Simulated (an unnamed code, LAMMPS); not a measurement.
# Glassy 86SiO2-5SrO-5ZnO-5MgO (mol %) (63 atoms): cost and accuracy of settings, part 2 of 4

Aim: see how far forces, energy, pressure and gap of glassy 86SiO2-5SrO-5ZnO-5MgO (mol %) (63 atoms) move when the settings change, and what each change costs. A setting counts as converged where the r.m.s. difference of forces stays under 1 % of the r.m.s. force.

unnamed code; Kohn-Sham DFT, PBE, PAW (set soft_2), plane waves.

The cell: 19 Si, 1 Sr, 1 Zn, 1 Mg and 41 O. The quench rate of 50 K/ps is many orders above laboratory rates. The network of bonds at the start is that of the classical potential that made the cell. Only the Γ point is sampled in the main run, in a cell whose shortest periodic width is 10 Å.

So far. Step 4 (Cutoff 200 eV): Forces differ from the reference by 347 meV/Å r.m.s., 24 % of their size, far over a tolerance of 1 %; the energy by +4651 meV/atom, the pressure by +1.3 GPa and the gap by -0.31 eV. The setting is coarser than the default on purpose.

## (5) K-mesh 2×2×2

Large cells are often run on few k-points; this run checks whether the reference had enough.

Contents of input.yaml:

```yaml
crystal:
  lattice:
    - [9.65803, 0.0, 0.0]
    - [0.0, 9.65803, 0.0]
    - [0.0, 0.0, 9.65803]
  atoms:
    [... the 63 atom lines of step 3 ...]
kpoints:
  mp_grid: { grid: [2, 2, 2] }
hamiltonian:
  xc: pbe
scf:
  occupations: { method: fixed }
output:
  forces: true
  stress: true
  populations: true
  dos:
    method: { smearing: { sigma: 0.08 } }
    de: 0.1
    projected: { site_lists: { Mg: [Mg], O: [O], Si: [Si], Sr: [Sr], Zn: [Zn] } }
  eigenvalues: true
```

Started as:

```console
dft run input.yaml --threads 4 --pin off --max-ram 8192MiB --backend cpu --events-out ev --progress --plain --runs-dir out
```

The log of the run:

```text
[...]
Crystal: 63 atoms, lattice volume = 900.877 Å³
Basis set: ecut = 420 eV, 17557 PW (Γ), exchange–correlation on 144×144×144 points (8 copies of the dense FFT grid, shifted against one another)
Bands: 240, of which v1, the nominal top of the filled ones, is band 177 counted from 1 (176 counted from 0)
Symmetry: 1 space group operations
[...]
k-points: 8
[...]
SCF iter   1: F=—  HF=-44192.007482 eV  |F-HF|=—  |Δ(HF+E_count)|=         —  Δρ=2.15e-3  dr2=4.48e-2  ethr=1.77e-3  ⟨swp⟩=5.0  Hψ=7705  notcnv=0  defer=477
[...]
SCF iter   8: F=—  HF=-44192.018147 eV  |F-HF|=—  |Δ(HF+E_count)|=   5.27e-7  Δρ=5.90e-6  dr2=3.47e-7  ethr=5.43e-10  ⟨swp⟩=2.0  Hψ=2747  notcnv=0  defer=487
SCF iter   9: F=-44192.018147 eV  HF=-44192.018147 eV  |F-HF|=6.24e-9  |Δ(HF+E_count)|=   1.40e-7  Δρ=2.40e-6  dr2=5.62e-8  ethr=2.82e-11  ⟨swp⟩=20.0  Hψ=13779  notcnv=0
SCF 1 converged in 9 iterations: F = -44192.018147 eV  dr2 = 5.62e-8
[...]
SCF converged after 9 iterations
Free energy (F): -44192.018147 eV
[...]
Internal energy: -44192.018147 eV  (E = F + TS)
E sigma→0 (E₀):  -44192.018147 eV
Fermi energy:    3.376391 eV
[...]
Σ components = -44192.018147   (vs F -44192.018147, Δ=0.00e0)
--- Forces (eV/Å), atoms counted from 1 ---
  atom   1  Si     2.50529594     0.60256425     1.26533797
  atom   2  Si    -1.82646182    -1.85277251    -2.97306885
  atom   3  Si     0.81760244     1.33043083     0.04267485
  atom   4  Si     0.03221934    -1.51965208    -3.60985140
[...]
atom  63  O     -0.76082191    -0.03017471     0.24749855
  max |Σ_I F_I| component: 1.37e-4 eV/Å
--- Stress (GPa, compression-positive) ---
        3.503513       3.619409       0.189890
        3.619408       3.003819       0.484231
        0.189890       0.484231       6.556653
  P = ⅓ Tr σ = 4.3547 GPa (43.547 kbar)
--- Band table (eV; the first three rows and the last of 8) ---
[...]
--- Löwdin populations: 63 sites ---
  site symbol       q [e]
     0     Si      2.1795
     1     Si      2.2320
     2     Si      2.1867
[...]
62      O      6.7996
  spilling = 0.013022 (of n_electrons = 354.000000)
```

Run time: 57 s. Hardware: 4 threads of Arm Neoverse V2, shared host; peak memory 4.8 GiB; 3.7 min of CPU time.

Forces differ from the reference by 8.9 meV/Å r.m.s., 0.63 % of their size, within a tolerance of 1 %; the energy by -2.1 meV/atom. It took 57 s and 9 cycles; the reference's time can't be set against it, since the two runs asked for unlike analyses.

## (6) Functional HSE06

HSE06 mixes in a quarter of exact exchange at short range, which counters self-interaction, at a higher cost.

This step: Kohn-Sham DFT, HSE06, PAW (set soft_2), plane waves (unnamed code).

input.yaml, the sections that differ from step 5:

```yaml
kpoints:
  mp_grid: { grid: [1, 1, 1] }
hamiltonian:
  xc: hse06
output:
  forces: true
  stress: true
  populations: true
  dos:
    method: { smearing: { sigma: 0.1 } }
    de: 0.1
    projected: { site_lists: { Mg: [Mg], O: [O], Si: [Si], Sr: [Sr], Zn: [Zn] } }
  eigenvalues: true
# crystal, scf: as in step 5
```

The log of the run:

```text
Warning: output.stress: scf.convergence.dr2_threshold = 1e-7 eV (the SCF's general default) is looser than the 1.6e-9 eV advised for a printed stress (1e-10 eV for each atom of the cell: 63, of which 16 are counted). What an SCF threshold leaves in a stress goes as its square root, and in the free energy as the threshold itself, and one threshold admits the most on a small cell: [...]
Warning: output.stress: scf.exx.energy_threshold = 1e-6 eV is looser than the 1.6e-7 eV advised for a stress under a hybrid functional (1e-8 eV for each atom of the cell: 63, of which 16 are counted). Every SCF of the exchange loop can meet its threshold on dr2 while the loop round them stops early: [...]
exact exchange: scf.exx.singularity resolves to wigner_seitz, which cuts the screened interaction at the faces of the exchange supercell's Wigner-Seitz cell, so that each pair interacts once, at the shortest of its separations (the periodic images that this leaves out come, [...]
[...]
davidson cushion auto → on  (no smearing: the cushion is to keep the highest requested band from converging to the state above it; pin scf.eigensolver.cushion to override)
Crystal: 63 atoms, lattice volume = 900.877 Å³
Basis set: ecut = 420 eV, 17557 PW (Γ), exchange–correlation on 144×144×144 points (8 copies of the dense FFT grid, shifted against one another)
Bands: 240, of which v1, the nominal top of the filled ones, is band 177 counted from 1 (176 counted from 0)
Symmetry: 1 space group operations
[...]
k-points: 1
[...]
SCF iter   1: F=—  HF=-44191.864261 eV  |F-HF|=—  |Δ(HF+E_count)|=         —  Δρ=2.20e-3  dr2=4.70e-2  ethr=1.77e-3  ⟨swp⟩=10.0  Hψ=1417  notcnv=0
[...]
SCF iter   4: F=-44191.884505 eV  HF=-44191.884392 eV  |F-HF|=1.13e-4  |Δ(HF+E_count)|=   1.94e-3  Δρ=2.75e-4  dr2=4.84e-4  ethr=5.12e-7  ⟨swp⟩=4.0  Hψ=662  notcnv=0
SCF 1 stopped early in 4 iterations: F = -44191.884505 eV  dr2 = 4.84e-4
[...]
Exchange kernel: α = 0.2500, screened, ω = 0.2079 Å⁻¹, Wigner–Seitz truncation, v(0) = 888.3307 eV·Å³, q-mesh 1×1×1, nearest image of the exchange supercell L = 9.66 Å, pair-density grid 48×48×48, without the augmentation charges, whose exchange is taken in its separable form (sized by the pseudopotential files, 72×72×72 at the most)
Frozen-core exchange: fock
SCF iter   1: F=—  HF=-44200.908420 eV  |F-HF|=—  |Δ(HF+E_count)|=         —  Δρ=7.75e-3  dr2=4.26e-1  ethr=1.37e-6  ⟨swp⟩=10.0  Hψ=1391  notcnv=0
[...]
iter 7 solved again at ethr=1.01e-9 eV; its pass at ethr=5.81e-8 eV (dr2=3.59e-6 eV) is discarded
SCF iter   7: F=-44200.869415 eV  HF=-44200.869416 eV  |F-HF|=1.25e-6  |Δ(HF+E_count)|=   6.31e-5  Δρ=2.77e-5  dr2=5.40e-6  ethr=1.01e-9  ⟨swp⟩=4.0  Hψ=1210  notcnv=0
SCF 2 stopped early in 7 iterations: F = -44200.869415 eV  dr2 = 5.40e-6
  Residual-converged pass: ⟨swp⟩=4.0  Hψ=644  notcnv=0  max |occ|·‖R‖ = 5.4e-6 eV (tolerance 6.7e-6 eV)  dr2=5.39e-6  dr2_onsite=6.61e-7  max |Δocc| = 0.0e0
[...]
hybrid outer 1: dexx = +1.304e-1 eV, tail = 1.75e-4 eV
[...]
Frozen-core exchange: fock
SCF iter   1: F=—  HF=-44200.867272 eV  |F-HF|=—  |Δ(HF+E_count)|=         —  Δρ=4.03e-5  dr2=7.55e-6  ethr=2.47e-7  ⟨swp⟩=7.0  Hψ=638  notcnv=0
[...]
SCF iter   5: F=-44200.867273 eV  HF=-44200.867273 eV  |F-HF|=1.33e-9  |Δ(HF+E_count)|=   8.43e-9  Δρ=5.92e-7  dr2=5.79e-9  ethr=4.98e-12 (applied; sched 4.68e-12)  ⟨swp⟩=4.0  Hψ=699  notcnv=0
SCF 3 converged in 5 iterations: F = -44200.867273 eV  dr2 = 5.79e-9
[...]
hybrid outer 2: dexx = +2.166e-6 eV, tail = 4.35e-8 eV, Δε = 1.68e-3 eV (about 2.95e-5 eV left of the loop's levels), ΔF = 7.74e-3 eV/Å (tail 6.59e-4)
hybrid SCF converged: 2 outer / 12 inner (+4 warm-up), last move |dexx| = 2.17e-6 eV, tail = 4.35e-8 eV
Stability not checked: this state was not tested for a lower state beside it, because the functional holds exact exchange (a hybrid, or Hartree-Fock), whose exchange loop this test does not read (fock_operator; see scf.lower_state_search)
Free energy (F): -44200.867273 eV
Frozen-core exchange: fock
[...]
Internal energy: -44200.867273 eV  (E = F + TS)
E sigma→0 (E₀):  -44200.867273 eV
Fermi energy:    2.193830 eV
[...]
Σ components = -44200.867273   (vs F -44200.867273, Δ=0.00e0)
--- Forces (eV/Å), atoms counted from 1 ---
  atom   1  Si     2.62595251     0.68820055     1.23610368
  atom   2  Si    -1.93559897    -2.00169750    -3.23220941
  atom   3  Si     0.80629893     1.28426625     0.10117334
  atom   4  Si     0.09387521    -1.41222280    -3.63712361
[...]
atom  63  O     -0.60883529     0.14173280     0.18999045
  max |Σ_I F_I| component: 2.30e-4 eV/Å
--- Stress (GPa, compression-positive) ---
       -1.151528       3.844449       0.179795
        3.844448      -1.641969       0.559827
        0.179794       0.559826       2.232293
  P = ⅓ Tr σ = -0.1871 GPa (-1.871 kbar)
--- Band table (eV) ---
[...]
--- Löwdin populations: 63 sites ---
  site symbol       q [e]
     0     Si      2.1193
     1     Si      2.1631
     2     Si      2.1249
[...]
62      O      6.8314
  spilling = 0.013058 (of n_electrons = 354.000000)
```

Elapsed: 90 s, on 4 threads; peak memory 2.2 GiB.

The program notes that the exchange threshold is loose for the stress and the SCF threshold is loose for the stress.

Forces differ from the reference by 157 meV/Å r.m.s., 11 % of their size; the pressure by -4.5 GPa and the gap by +1.5 eV. It took 90 s and 16 cycles; the reference's time can't be set against it, since the two runs asked for unlike analyses.

Numbers from this run:

```yaml
free_energy: -44200.8673 eV
free_energy_per_atom: -701.6011 eV/atom
scf_cycles: 16
pressure: -0.1871 GPa
r_m_s_force_component: 1.381 eV/Å
longest_force: 5.75 eV/Å
fermi_energy: 2.194 eV
spacing_of_highest_filled_and_lowest_empty_level: 4.149 eV
spilling_of_the_projection: 0.01306
```

Length of the force by element and coordination:

```
element  coordination  atoms  mean length of the force (eV/Å)  spread  least  most
     Mg           all      1                             2.22       0   2.22  2.22
      O           all     41                             1.87   0.999  0.653  4.47
      O             2     36                             1.79   0.927  0.653  4.27
      O             3      5                             2.43    1.27   1.09  4.47
     Si           all     19                             2.63    1.28  0.764  5.75
     Sr           all      1                             1.90       0   1.90  1.90
     Zn           all      1                             2.37       0   2.37  2.37
```

Löwdin charges by element and coordination (they lack the spilled electrons, 0.073 e an atom on average):

```
element  coordination  atoms  mean charge (e)  spread  least    most
     Mg           all      1             1.67       0   1.67    1.67
      O           all     41           -0.864  0.0775  -1.08  -0.796
      O             2     36           -0.858  0.0752  -1.08  -0.796
      O             3      5           -0.903  0.0817  -1.07  -0.857
     Si           all     19             1.84  0.0281   1.78    1.88
     Sr           all      1             1.85       0   1.85    1.85
     Zn           all      1             1.57       0   1.57    1.57
```

Density of states as counts of states in windows of 1 eV (from the Fermi level), total and the larger projections:

```
from (eV)  to (eV)  total   O p  Si p
      -14      -12    0.0   0.0   0.0
      -12      -11    3.8   2.5   0.2
      -11      -10    6.8   4.6   0.3
      -10       -9    8.8   6.1   0.7
       -9       -8   14.4  10.4   1.8
       -8       -7   18.9  13.8   3.2
       -7       -6   27.4  16.2   3.7
       -6       -5   15.9  12.7   1.2
       -5       -4   35.7  30.8   2.3
       -4       -3   41.6  38.3   1.5
       -3       -2   39.3  37.0   0.9
       -2       -1   27.6  26.5   0.4
       -1        0   14.4  13.7   0.3
        0        1    1.5   1.4   0.0
        1        4    0.0   0.0   0.0
        4        5    2.0   0.1   0.1
```

With fixed occupations the program's Fermi level is the highest filled level; weight inside the gap is the broadening of levels at its edges.

Between -26 and -14 eV lie 88 more states.

The levels nearest the highest filled one (over half full), pooled over k-points and spins:

```
level less the highest filled one (eV)  occupation
                                -0.633           2
                                -0.523           2
                                -0.492           2
                                 -0.28           2
                                -0.208           2
                                     0           2
                                  4.15           0
                                  5.42           0
                                  6.01           0
                                  6.50           0
                                  6.58           0
                                  6.65           0
```

## (7) Support functions medium

The cell is solved in localised support functions. Besides, the program derives a nominal cutoff of 464 eV for this run, against the reference's 420.

This step: Kohn-Sham DFT, PBE, PAW (set soft_2), localised support functions (medium) (unnamed code).

input.yaml, the sections that differ from step 6:

```yaml
hamiltonian:
  xc: pbe
scf:
  occupations: { method: fixed }
  eigensolver: { kind: { support_functions: { accuracy: medium } } }
  max_iter: 150
output:
  forces: true
  stress: true
  populations: true
  dos:
    method: { smearing: { sigma: 0.15 } }
    de: 0.1
    projected: { site_lists: { Mg: [Mg], O: [O], Si: [Si], Sr: [Sr], Zn: [Zn] } }
  eigenvalues: true
# crystal, kpoints: as in step 6
```

The log of the run:

```text
Warning: scf.eigensolver.kind.support_functions: disabling space-group detection — the functions' gradient is summed over unrotated k-points, so no spatial operation reduces the k-mesh or symmetrises the density; time reversal is kept, so that k and −k are solved as one point where they differ and the mesh holds both, and exact exchange and, on two spinor components, a DFT+U term hold to it where the run has them: [...]
Warning: basis.ecutwfc = 464 eV, auto-derived: no grid that the accuracy of the support functions lays serves the files at the lower one that their records recommend; a deck with other species or settings can derive another value
settings of this run that can trade accuracy for cost: scf.eigensolver.kind.support_functions [...]
[...]
Crystal: 63 atoms, lattice volume = 900.877 Å³
Basis set: ecut = 464 eV, 20341 PW (Γ), exchange–correlation on 144×144×144 points (8 copies of the dense FFT grid, shifted against one another)
Bands: 213, of which v1, the nominal top of the filled ones, is band 177 counted from 1 (176 counted from 0)
Symmetry: 1 space group operations
k-points: 1
[...]
SCF iter   1: F=—  HF=-44186.660522 eV  |F-HF|=—  |Δ(HF+E_count)|=         —  Δρ=1.15e-1  dr2=1.17e2  ethr=1.00e-1
[...]
SCF iter  15: F=—  HF=-44192.191025 eV  |F-HF|=—  |Δ(HF+E_count)|=   1.42e-3  Δρ=2.23e-5  dr2=2.68e-6  ethr=8.23e-10  κ⁻¹=2.1e-5(r=7)
SCF iter  16: F=-44192.192140 eV  HF=-44192.192141 eV  |F-HF|=1.06e-6  |Δ(HF+E_count)|=   1.12e-3  Δρ=1.36e-5  dr2=1.17e-6  ethr=7.58e-10
SCF 1 converged in 16 iterations: F = -44192.205638 eV  dr2 = 1.17e-6
[...]
output.dos: on the support functions the solved levels are converged up to 7.316 eV from the Fermi level, so that the curves end at 6.469 eV, below the run's highest bands: a larger scf.n_extra_bands or scf.max_iter (beside forces or a stress its default or more) can extend them
SCF converged after 16 iterations
[...]
Free energy (F): -44192.205638 eV
[...]
Internal energy: -44192.205638 eV  (E = F + TS)
E sigma→0 (E₀):  -44192.205638 eV
Fermi energy:    3.373722 eV
[...]
Σ components = -44192.205638   (vs F -44192.205638, Δ=0.00e0)
--- Forces (eV/Å), atoms counted from 1 ---
  atom   1  Si     2.51229333     0.60989254     1.25906882
  atom   2  Si    -1.84701810    -1.86322496    -2.99282162
  atom   3  Si     0.80772834     1.33204451     0.03932052
  atom   4  Si     0.03042769    -1.50595474    -3.60439760
[...]
atom  63  O     -0.75140386    -0.02643265     0.24691023
  max |Σ_I F_I| component: 5.08e-3 eV/Å
--- Stress (GPa, compression-positive) ---
        3.484349       3.625411       0.200046
        3.625407       2.974321       0.481509
        0.200046       0.481510       6.581833
  P = ⅓ Tr σ = 4.3468 GPa (43.468 kbar)
--- Band table (eV) ---
[...]
--- Löwdin populations: 63 sites ---
  site symbol       q [e]
     0     Si      2.1801
     1     Si      2.2315
     2     Si      2.1872
[...]
62      O      6.7994
  spilling = 0.013055 (of n_electrons = 354.000000)
[...]
```

It took 1.8 min on 4 threads; peak memory 2.1 GiB.

The program notes that the band table was not solved further than the SCF left it and it switched symmetry off.

Keys that differ from the reference: support_functions.accuracy = "medium" and scf.max_iter = 150.

Forces differ from the reference by 0.74 meV/Å r.m.s., 0.052 % of their size, well within a tolerance of 1 %; the energy by -5.1 meV/atom. It took 1.8 min and 16 cycles; the reference's time can't be set against it, since the two runs asked for unlike analyses.

## (8) Support functions low

The cell is solved in localised support functions.

This step: Kohn-Sham DFT, PBE, PAW (set soft_2), localised support functions (low) (unnamed code).

input.yaml, the sections that differ from step 7:

```yaml
scf:
  occupations: { method: fixed }
  eigensolver: { kind: { support_functions: { accuracy: low } } }
  max_iter: 150
output:
  forces: true
  stress: true
  populations: true
  dos:
    method: { smearing: { sigma: 0.08 } }
    de: 0.1
    projected: { site_lists: { Mg: [Mg], O: [O], Si: [Si], Sr: [Sr], Zn: [Zn] } }
  eigenvalues: true
# crystal, kpoints, hamiltonian: as in step 7
```

The log of the run:

```text
[...]
Crystal: 63 atoms, lattice volume = 900.877 Å³
Basis set: ecut = 420 eV, 17557 PW (Γ), exchange–correlation on 144×144×144 points (8 copies of the dense FFT grid, shifted against one another)
Bands: 213, of which v1, the nominal top of the filled ones, is band 177 counted from 1 (176 counted from 0)
Symmetry: 1 space group operations
k-points: 1
[...]
SCF iter   1: F=—  HF=-44186.658060 eV  |F-HF|=—  |Δ(HF+E_count)|=         —  Δρ=1.15e-1  dr2=1.17e2  ethr=1.00e-1
[...]
SCF iter  13: F=—  HF=-44192.186505 eV  |F-HF|=—  |Δ(HF+E_count)|=   2.69e-3  Δρ=5.23e-5  dr2=2.08e-5  ethr=3.97e-8  κ⁻¹=9.5e-6(r=7)
SCF iter  14: F=-44192.188396 eV  HF=-44192.188397 eV  |F-HF|=7.76e-7  |Δ(HF+E_count)|=   1.89e-3  Δρ=1.97e-5  dr2=3.40e-6  ethr=5.88e-9
SCF 1 converged in 14 iterations: F = -44192.204801 eV  dr2 = 3.40e-6
[...]
SCF converged after 14 iterations
[...]
Free energy (F): -44192.204801 eV
[...]
Internal energy: -44192.204801 eV  (E = F + TS)
E sigma→0 (E₀):  -44192.204801 eV
Fermi energy:    3.373309 eV
[...]
Σ components = -44192.204801   (vs F -44192.204801, Δ=0.00e0)
--- Forces (eV/Å), atoms counted from 1 ---
  atom   1  Si     2.51227811     0.60975908     1.25904635
  atom   2  Si    -1.84683822    -1.86356323    -2.99288852
  atom   3  Si     0.80756827     1.33190584     0.03899920
  atom   4  Si     0.03030479    -1.50568805    -3.60463312
[...]
atom  63  O     -0.75171355    -0.02629743     0.24667104
  max |Σ_I F_I| component: 4.78e-3 eV/Å
--- Stress (GPa, compression-positive) ---
        3.483945       3.625553       0.200111
        3.625551       2.974374       0.481635
        0.200112       0.481635       6.581410
  P = ⅓ Tr σ = 4.3466 GPa (43.466 kbar)
--- Band table (eV) ---
[...]
--- Löwdin populations: 63 sites ---
  site symbol       q [e]
     0     Si      2.1801
     1     Si      2.2315
     2     Si      2.1872
[...]
62      O      6.7994
  spilling = 0.013055 (of n_electrons = 354.000000)
[...]
```

Run time: 91 s. Hardware: 4 threads; peak memory 2.1 GiB; 5.9 min of CPU time.

Keys that differ from the reference: support_functions.accuracy = "low" and scf.max_iter = 150.

Forces differ from the reference by 0.77 meV/Å r.m.s., 0.054 % of their size, well within a tolerance of 1 %; the energy by -5.1 meV/atom. It took 91 s and 14 cycles; the reference's time can't be set against it, since the two runs asked for unlike analyses.

(Continued in part 3 of 4.)

[Logs are printed without paths, hosts, clocks, repeated set-up lines and the standing remarks that a program may print on its own settings, such as how far it seeks lower states.]

[Hosts, paths, dates, database ids (printed as entryN), source tags and the programs' standing remarks are cut or masked in the printed files.]
